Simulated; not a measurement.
# Σ13 (510)[001] symmetric tilt boundary in BaF2 (156 atoms): cheaper and dearer calculations compared, part 3 of 3

One fixed geometry of Σ13 (510)[001] symmetric tilt boundary in BaF2 (156 atoms) is solved on a ladder of settings. A setting counts as converged where the r.m.s. difference of forces stays under 1 % of the r.m.s. force.

Kohn-Sham DFT, PBE, PAW (set soft_2), plane waves.

The cell: 52 Ba and 104 F. The host structure and its lattice constant were typed by rule, without a check against the phase diagram. Spin–orbit coupling is left out.

So far. Step 8 (Support functions medium): Forces differ from the reference by 0.31 meV/Å r.m.s., 0.044 % of their size, well within a tolerance of 1 %; the energy by -5.0 meV/atom. It took 15 min and 61 cycles; the reference's time can't be set against it, since the two runs asked for unlike analyses. Step 9 (Support functions low): Forces differ from the reference by 0.57 meV/Å r.m.s., 0.082 % of their size, well within a tolerance of 1 %; the energy by -5.0 meV/atom.

## (10) Cost against change

Each row is set against the plane-wave reference (Kohn-Sham DFT, PBE, PAW (set soft_2), plane waves; r.m.s. force component 0.693 eV/Å). Energies are set beside the reference only for runs with its functional, potentials and electron count. The program adds a Pulay correction for the finite basis to its stress, so pressure follows the cutoff otherwise than in a code without one. Times are for 4 threads of Intel Xeon Platinum 8488C (Sapphire Rapids), shared host. The reference's time includes the DOS, ELF and grids, which some other runs skip.

| run | Δ force, r.m.s. (meV/Å) | share of r.m.s. force (%) | Δ energy (meV/atom) | Δ pressure (GPa) | cycles | time | host memory (GiB) |
| --- | --- | --- | --- | --- | --- | --- | --- |
| reference | - | - | - | - | 42 | 8.2 min | 12 |
| dispersion D3(BJ) | 4.92 | 0.709 | - | -0.895 | 42 | 7.9 min | 12 |
| cutoff 350 eV | 1.69 | 0.244 | 75.3 | -0.0235 | 47 | 5 min | 11 |
| cutoff 300 eV | 12.4 | 1.78 | 434 | -0.304 | 46 | 4.6 min | 8.5 |
| functional LDA | 90.8 | 13.1 | - | -4.92 | 36 | 5.6 min | 12 |
| support functions medium | 0.309 | 0.0445 | -4.98 | 0.001 | 61 | 15 min | 6.9 |
| support functions low | 0.571 | 0.0823 | -4.98 | 7.0e-4 | 53 | 13 min | 6.5 |

## (11) What the reference run shows

With the settings judged, the reference run is read for its physics.

Neighbours are counted within 3.18 Å (F-Ba).

Length of the force by element and coordination:

| element | coordination | atoms | mean length of the force (eV/Å) | spread | least | most |
| --- | --- | --- | --- | --- | --- | --- |
| Ba | all | 52 | 1.39 | 0.945 | 0.193 | 3.42 |
| Ba | 4 | 8 | 2.42 | 1.02 | 0.897 | 3.42 |
| Ba | 6 | 4 | 3.00 | 0.259 | 2.74 | 3.29 |
| Ba | 8 | 40 | 1.03 | 0.588 | 0.193 | 2.23 |
| F | all | 104 | 0.717 | 0.480 | 0.110 | 1.86 |
| F | 2 | 16 | 1.09 | 0.429 | 0.642 | 1.69 |
| F | 3 | 8 | 1.67 | 0.144 | 1.52 | 1.86 |
| F | 4 | 80 | 0.547 | 0.336 | 0.110 | 1.29 |

Löwdin charges by element and coordination (they lack the spilled electrons, 0.080 e an atom on average):

| element | coordination | atoms | mean charge (e) | spread | least | most |
| --- | --- | --- | --- | --- | --- | --- |
| Ba | all | 52 | 1.78 | 0.0705 | 1.52 | 1.83 |
| Ba | 4 | 8 | 1.67 | 0.131 | 1.52 | 1.81 |
| Ba | 6 | 4 | 1.78 | 0.0489 | 1.73 | 1.83 |
| Ba | 8 | 40 | 1.80 | 0.0045 | 1.79 | 1.81 |
| F | all | 104 | -0.769 | 0.0444 | -0.788 | -0.606 |
| F | 2 | 16 | -0.685 | 0.065 | -0.763 | -0.606 |
| F | 3 | 8 | -0.762 | 0.0019 | -0.764 | -0.759 |
| F | 4 | 80 | -0.786 | 0.0023 | -0.788 | -0.779 |

By region:

| region | atoms | mean length of the force (eV/Å) |
| --- | --- | --- |
| lower grain | 78 | 0.94 |
| upper grain | 78 | 0.945 |

Density of states as counts of states in windows of 1 eV (from the Fermi level), total and the larger projections:

| from (eV) | to (eV) | total | F p | upper grain | lower grain | Ba p |
| --- | --- | --- | --- | --- | --- | --- |
| -18 | -15 | 0.0 | 0.0 | 0.0 | 0.0 | 0.0 |
| -15 | -14 | 26.4 | 0.4 | 14.1 | 12.3 | 25.7 |
| -14 | -13 | 9.6 | 0.2 | 3.9 | 5.7 | 9.4 |
| -13 | -12 | 17.0 | 0.6 | 9.4 | 7.6 | 16.2 |
| -12 | -11 | 88.4 | 4.1 | 48.2 | 40.2 | 83.5 |
| -11 | -10 | 122.6 | 5.8 | 56.4 | 66.1 | 115.4 |
| -10 | -9 | 37.0 | 1.9 | 21.6 | 15.4 | 34.7 |
| -9 | -8 | 11.0 | 0.5 | 2.4 | 8.6 | 10.3 |
| -8 | -7 | 0.0 | 0.0 | 0.0 | 0.0 | 0.0 |
| -7 | -6 | 0.1 | 0.1 | 0.1 | 0.0 | 0.0 |
| -6 | -5 | 52.9 | 49.5 | 25.5 | 26.2 | 1.3 |
| -5 | -4 | 84.8 | 80.0 | 47.6 | 35.4 | 1.6 |
| -4 | -3 | 237.4 | 224.5 | 115.0 | 117.8 | 5.5 |
| -3 | -2 | 148.3 | 141.3 | 68.4 | 77.6 | 3.7 |
| -2 | -1 | 30.4 | 29.1 | 15.2 | 14.6 | 0.5 |
| -1 | 0 | 70.4 | 66.0 | 34.3 | 34.4 | 0.7 |
| 0 | 1 | 8.7 | 2.4 | 2.3 | 2.3 | 0.1 |
| 1 | 2 | 11.2 | 0.4 | 1.4 | 1.5 | 0.1 |
| 2 | 3 | 16.3 | 0.4 | 1.0 | 1.0 | 0.0 |
| 3 | 4 | 23.8 | 0.5 | 2.4 | 2.3 | 0.1 |
| 4 | 5 | 57.6 | 1.5 | 5.9 | 5.5 | 0.2 |

The curve was stored every 0.100 eV, coarse against its broadening of 0.08 eV, so these counts are rough.

Between -26 and -18 eV lie 273 more states.

The levels nearest the highest filled one (over half full), pooled over k-points and spins:

| level less the highest filled one (eV) | occupation |
| --- | --- |
| -0.0866 | 2 |
| -0.0815 | 2 |
| -0.0752 | 2 |
| -0.0733 | 2 |
| -6.0e-4 | 1.41 |
| 0 | 1.38 |
| 0.0176 | 0.619 |
| 0.0184 | 0.588 |
| 0.0603 | 0.004 |
| 0.0913 | 0 |
| 0.104 | 0 |
| 0.127 | 0 |

Planar average of the electrostatic potential energy along the normal, with the Fermi level as zero, after a running mean with a triangular window 4 Å wide at its base:

| height (Å) | potential energy (eV) |
| --- | --- |
| 0.0 | 0.40 |
| 1.0 | -1.33 |
| 2.0 | -1.97 |
| 2.9 | -2.06 |
| 3.9 | -2.05 |
| 5.0 | -2.01 |
| 6.0 | -1.98 |
| 7.0 | -1.97 |
| 8.0 | -2.02 |
| 8.9 | -2.04 |
| 9.9 | -2.02 |
| 11.0 | -2.06 |
| 12.0 | -2.15 |
| 13.0 | -2.15 |
| 14.0 | -1.70 |
| 14.9 | -0.39 |
| 15.9 | 1.51 |
| 16.9 | 1.46 |
| 18.0 | -0.38 |
| 19.0 | -1.66 |
| 20.0 | -1.99 |
| 20.9 | -2.07 |
| 21.9 | -2.10 |
| 22.9 | -2.09 |
| 24.0 | -2.07 |
| 25.0 | -2.09 |
| 26.0 | -2.16 |
| 26.9 | -2.20 |
| 27.9 | -2.20 |
| 28.9 | -2.20 |
| 29.9 | -2.20 |
| 31.0 | -2.05 |
| 32.0 | -1.14 |
| 32.9 | 0.49 |
| 33.9 | 1.76 |
| 34.9 | 0.68 |

ELF in the ca plane at fractional y = 0.001, with atoms of F and Ba within 0.2 Å of it. It is the smooth field of the valence electrons, not physical close to the nuclei.

Values, 9 rows by 16 columns, each cell a mean:
```
0.63 0.31 0.01 0.02 0.15 0.19 0.39 0.22 0.24 0.32 0.17 0.16 0.02 0.02 0.02 0.00
0.57 0.07 0.04 0.06 0.62 0.43 0.07 0.65 0.69 0.08 0.41 0.64 0.07 0.06 0.08 0.01
0.04 0.04 0.15 0.23 0.58 0.61 0.08 0.70 0.71 0.11 0.58 0.61 0.23 0.17 0.07 0.01
0.01 0.06 0.68 0.77 0.23 0.25 0.02 0.31 0.33 0.03 0.23 0.23 0.75 0.70 0.07 0.01
0.00 0.14 0.82 0.81 0.24 0.03 0.02 0.05 0.05 0.02 0.03 0.20 0.83 0.82 0.15 0.01
0.01 0.04 0.55 0.69 0.28 0.37 0.04 0.51 0.53 0.05 0.40 0.32 0.62 0.54 0.04 0.01
0.12 0.05 0.09 0.13 0.63 0.61 0.09 0.70 0.70 0.11 0.62 0.67 0.11 0.08 0.07 0.01
0.72 0.11 0.04 0.05 0.50 0.30 0.11 0.56 0.59 0.11 0.30 0.52 0.06 0.05 0.05 0.01
0.51 0.39 0.01 0.01 0.06 0.24 0.53 0.10 0.10 0.48 0.22 0.06 0.01 0.01 0.01 0.00
```
Columns run along c (16.0 Å, from fractional 0.00 to 0.46 of the cell), rows up along a (6.2 Å). Atoms in or near the plane, at fractional coordinates: F at (0.23, 0.76), F at (0.23, 0.25), Ba at (0.00, 0.00).

Electrostatic potential energy in the ca plane at fractional y = 0.001, with atoms of F and Ba within 0.2 Å of it. With pseudopotentials it is smooth inside the atoms' cores, unlike the true potential.

Values in eV, 9 rows by 16 columns, each cell a mean:
```
  8  10  10  12  11   9   6   6   7   8   8   9   1 -21  -6   8
  3  10  10  11  11   9   6   7 -12  -2   9   4   5   0   5   9
 -1   7   4   9  11   8   5   6 -16  -4   7   0   6   8   9   7
  9  -5 -17   4   9   7   2   2   6   6   3   6   9   9   9  -2
  9 -11 -25   1   9   6   0   0   7   6   0   5   9   9   8  -7
  8   0  -9   6  10   7   3   3   1   4   4   6   9   9   9   2
 -6   8   7  10  11   8   5   6 -19  -7   8  -2   5   7   9   8
  7  10  10  12  11   9   6   6  -4   3   8   7   5  -5   3   9
  8  10  10  12  11   9   6   5   7   7   7   9   0 -24  -8   8
```
Columns run along c (16.0 Å, from fractional 0.31 to 0.76 of the cell; values clipped at the 3rd and 97th percentile), rows up along a (6.2 Å). Atoms in or near the plane, at fractional coordinates: F at (0.55, 0.25), F at (0.55, 0.75).

Forces differ by site in this geometry: F atoms with 3 neighbours bear 1.7 eV/Å on average, against 0.55 eV/Å for those with 4. Mean Löwdin charges: Ba +1.78, F -0.77 e (they miss 1.00 % of the electrons, so they add up to more than the cell's charge).

## (12) Distances and neighbours

Bonds and neighbours are counted at the geometry of the runs.

Density 4.41 g/cm³, 22.02 Å³ an atom.

Pair distribution functions g(r), in bins of 0.2 Å:

| r (Å) | total | F-F | F-Ba | Ba-Ba |
| --- | --- | --- | --- | --- |
| 2.60 | 4.09 | 0.00 | 9.20 | 0.00 |
| 2.80 | 1.76 | 0.00 | 3.98 | 0.00 |
| 3.00 | 1.64 | 3.69 | 0.00 | 0.00 |
| 3.20 | 1.77 | 3.97 | 0.00 | 0.00 |
| 3.40 | 0.08 | 0.00 | 0.18 | 0.00 |
| 3.60 | 0.00 | 0.00 | 0.00 | 0.00 |
| 3.80 | 0.00 | 0.00 | 0.00 | 0.00 |
| 4.00 | 0.04 | 0.06 | 0.00 | 0.13 |
| 4.20 | 0.02 | 0.04 | 0.00 | 0.00 |
| 4.40 | 4.80 | 7.16 | 0.08 | 14.29 |
| 4.60 | 0.10 | 0.00 | 0.22 | 0.00 |
| 4.80 | 0.08 | 0.13 | 0.00 | 0.17 |
| 5.00 | 0.42 | 0.11 | 0.83 | 0.00 |
| 5.20 | 4.17 | 0.06 | 9.29 | 0.15 |
| 5.40 | 1.41 | 2.99 | 0.14 | 0.14 |
| 5.60 | 0.12 | 0.09 | 0.18 | 0.00 |
| 5.80 | 0.08 | 0.15 | 0.00 | 0.12 |
| 6.00 | 0.05 | 0.11 | 0.00 | 0.06 |
| 6.20 | 1.28 | 1.81 | 0.18 | 3.57 |
| 6.40 | 0.19 | 0.15 | 0.23 | 0.18 |
| 6.60 | 0.14 | 0.09 | 0.21 | 0.12 |
| 6.80 | 2.66 | 0.67 | 5.32 | 0.00 |
| 7.00 | 2.21 | 4.76 | 0.22 | 0.00 |
| 7.20 | 0.17 | 0.21 | 0.12 | 0.25 |
| 7.40 | 0.18 | 0.16 | 0.16 | 0.31 |
| 7.60 | 2.83 | 4.15 | 0.16 | 8.19 |
| 7.80 | 0.21 | 0.27 | 0.14 | 0.30 |

Bonds by pair of elements; cutoffs follow the first minimum of g(r), held within bounds set by covalent radii, and pairs that aren't listed don't count as bonded:

| pair A-B | cutoff (Å) | bonds | mean length (Å) | spread (Å) | shortest (Å) | B about A | A about B |
| --- | --- | --- | --- | --- | --- | --- | --- |
| F-Ba | 3.18 | 376 | 2.69 | 0.027 | 2.62 | 3.62 | 7.23 |

How many atoms have how many bonded neighbours:

| element | mean | 2 | 3 | 4 | 6 | 8 |
| --- | --- | --- | --- | --- | --- | --- |
| Ba | 7.23 | 0 | 0 | 8 | 4 | 40 |
| F | 3.62 | 16 | 8 | 80 | 0 | 0 |

Bond angles, per cent of each kind in bins of 5°:

| angle (°) | F-Ba-F | Ba-F-Ba |
| --- | --- | --- |
| 65–70 | 10.5 | 0.0 |
| 70–75 | 33.5 | 0.0 |
| 75–80 | 0.0 | 0.0 |
| 80–85 | 0.0 | 0.0 |
| 85–90 | 0.0 | 0.0 |
| 90–95 | 0.0 | 0.0 |
| 95–100 | 0.0 | 0.0 |
| 100–105 | 0.0 | 0.0 |
| 105–110 | 30.4 | 72.1 |
| 110–115 | 12.0 | 27.9 |
| 115–120 | 0.0 | 0.0 |
| 120–125 | 0.0 | 0.0 |
| 125–130 | 0.0 | 0.0 |
| 130–135 | 0.0 | 0.0 |
| 135–140 | 0.0 | 0.0 |
| 140–145 | 0.0 | 0.0 |
| 145–150 | 0.0 | 0.0 |
| 150–155 | 0.0 | 0.0 |
| 155–160 | 0.0 | 0.0 |
| 160–165 | 0.0 | 0.0 |
| 165–170 | 0.0 | 0.0 |
| 170–175 | 0.0 | 0.0 |
| 175–180 | 13.7 | 0.0 |

Bond angles (no mean is given where the spread exceeds 20°):

| angle | count | mean (°) | spread (°) |
| --- | --- | --- | --- |
| F-Ba-F | 1228 | - | - |
| Ba-F-Ba | 520 | 110 | 0.9 |

Bond length by coordination (bonds to H left out):

| element | coordination | atoms | mean bond length (Å) |
| --- | --- | --- | --- |
| Ba | 4 | 8 | 2.69 |
| Ba | 6 | 4 | 2.69 |
| Ba | 8 | 40 | 2.69 |
| F | 2 | 16 | 2.68 |
| F | 3 | 8 | 2.68 |
| F | 4 | 80 | 2.69 |

By these cutoffs 77 % of Ba atoms have 8 and 77 % of F atoms have 4 bonded neighbours.

A closer look about F56, which has 3 bonded neighbours where the commonest count for F is 4: 10 atoms, nearest first, numbered in the order of the input, with positions taken from that point.

| atom | x | y | z | distance (Å) | bonds | Löwdin charge (e) | Fx | Fy | Fz (eV/Å) |
| --- | --- | --- | --- | --- | --- | --- | --- | --- | --- |
| F56 | 0.00 | 0.00 | 0.00 | 0.00 | 3 | -0.76 | 0.47 | -1.45 | 0.15 |
| Ba73 | 1.52 | -1.80 | -1.21 | 2.65 | 4 | 1.81 | 0.02 | 3.39 | -0.49 |
| Ba58 | 1.56 | 1.83 | 1.21 | 2.69 | 8 | 1.81 | -0.14 | 0.22 | -1.67 |
| Ba76 | -1.60 | -1.23 | 1.78 | 2.69 | 8 | 1.80 | 0.16 | 1.86 | -0.35 |
| F54 | 3.03 | -0.01 | -0.05 | 3.03 | 3 | -0.76 | -0.45 | -1.44 | 0.20 |
| F18 | 0.01 | 3.01 | -0.55 | 3.06 | 2 | -0.61 | -0.08 | 0.47 | 0.55 |
| F21 | -0.04 | 0.63 | 3.03 | 3.10 | 4 | -0.79 | -0.09 | -0.34 | 0.32 |
| F42 | -0.02 | -3.06 | 0.57 | 3.12 | 4 | -0.78 | -0.23 | -0.83 | -0.80 |
| F54 | -3.17 | -0.01 | -0.05 | 3.17 | 3 | -0.76 | -0.45 | -1.44 | 0.20 |
| F98 | -0.04 | 1.85 | -3.57 | 4.02 | 2 | -0.64 | 0.25 | 0.83 | -1.02 |

The column of bonds counts only the pairs F-Ba within 3.18 Å; other neighbours, such as metal atoms beside each other in a compound, aren't counted, and periodic images can show an atom twice.

## (13) Outcome

```
free energy per atom        : -2523.8884 eV/atom
density                     : 4.407 g/cm³
pressure                    : -0.1776 GPa
r.m.s. force component      : 0.6933 eV/Å
wall time of the 8 DFT runs : 66 min
```

In words: No finished run tests a higher cutoff or a denser k-mesh on its own, so convergence there is open, and in a cell without a clear gap sampling can be the largest error. Of the numerical variants, support functions medium (0.044 %), support functions low (0.082 %) and cutoff 350 eV (0.24 %) stay within 1 % of the reference; cutoff 300 eV (1.8 %) lies over 1 %. Among the changes of functional, dispersion, potentials or spin set against this reference, functional LDA moves the forces most, by 91 meV/Å r.m.s. (13 %). At 156 atoms the fastest of the runs at a preset level, support functions low, takes roughly 1.5 times the time of plane waves (whose run also made extra analyses, so the like-for-like ratio is larger), in 53 SCF cycles against 42. Differences between support functions and plane waves include what basis error the plane-wave run still has.

4 levels are partly filled, by over 2 % (on the run's k-points): no clear gap opens at this level. Levels of broken or missing bonds inside a gap of the host would look the same. Forces differ by site in this geometry: F atoms with 3 neighbours bear 1.7 eV/Å on average, against 0.55 eV/Å for those with 4. Counting bonds as in the table, 77 % of Ba atoms have 8 and 77 % of F atoms have 4 bonded neighbours.

What to keep in mind: The geometry was built by rule, was displaced at random and isn't relaxed at this level: its force components are 0.69 eV/Å r.m.s.

[Logs are printed without paths, hosts, clocks, repeated set-up lines and the standing remarks that a program may print on its own settings, such as how far it seeks lower states.]

[Hosts, paths, dates, database ids (printed as entryN), source tags and the programs' standing remarks are cut or masked in the printed files.]
